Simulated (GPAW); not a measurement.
Computed results, one entry a study. Some values are withheld and marked by numbers in brackets.

W2NOS MXene monolayer in an electric field. The cell holds 5 atoms: 1 S, 2 W, 1 N and 1 O. Its edges and angles: a = 2.917 Å, b = 2.917 Å, c = 21.804 Å, α = 90.0°, β = 90.0°, γ = 120.0°. Vacuum lies along c. The calculation used GPAW, PAW setups; slab in vacuum (and 2 further levels or steps) in GPAW 26.7.0, with mode pw, cutoff 500 eV, PBE, k mesh (12, 12), fermi-dirac smearing, smearing width 0.05 eV, nbands 160, dipole on, probe 5.8 Å, vac 8 Å in one of its runs. The work function, upper and lower face is 6.185 and 4.926 eV, the dipole along the normal is -0.0516 e Å and the induced dipole per field is [1]. The out-of-plane polarisability per area, α/(ε0 A) is 7.38 Å. It took 10 runs, 61 min in all on 1 thread of Arm Neoverse V1, shared host (the runs of this entry). The relaxation of atoms and cell ran in a fully periodic cell without the dipole layer, so the atoms of this polar layer felt a small spurious field. The cell holds an odd number of electrons, so without spin polarisation it must come out metallic and without a moment, whatever its true state. The layer's cell and atoms come from the relaxation; spin-orbit coupling and temperature are left out.

Fill in the bracketed values.

[1] induced dipole per field (W2NOS MXene monolayer): 0.301 e Å per V/Å. The field induces 0.301 e Å per V/Å, a polarisable thickness α/(ε0 A) of 7.38 Å beside 5.80 Å between the outermost nuclei. A perfect conductor would give the distance between its two image planes; a dielectric of thickness t gives t(1 - 1/ε).

[Hosts, paths, dates, database ids (printed as entryN), source tags and the programs' standing remarks are cut or masked in the printed files.]
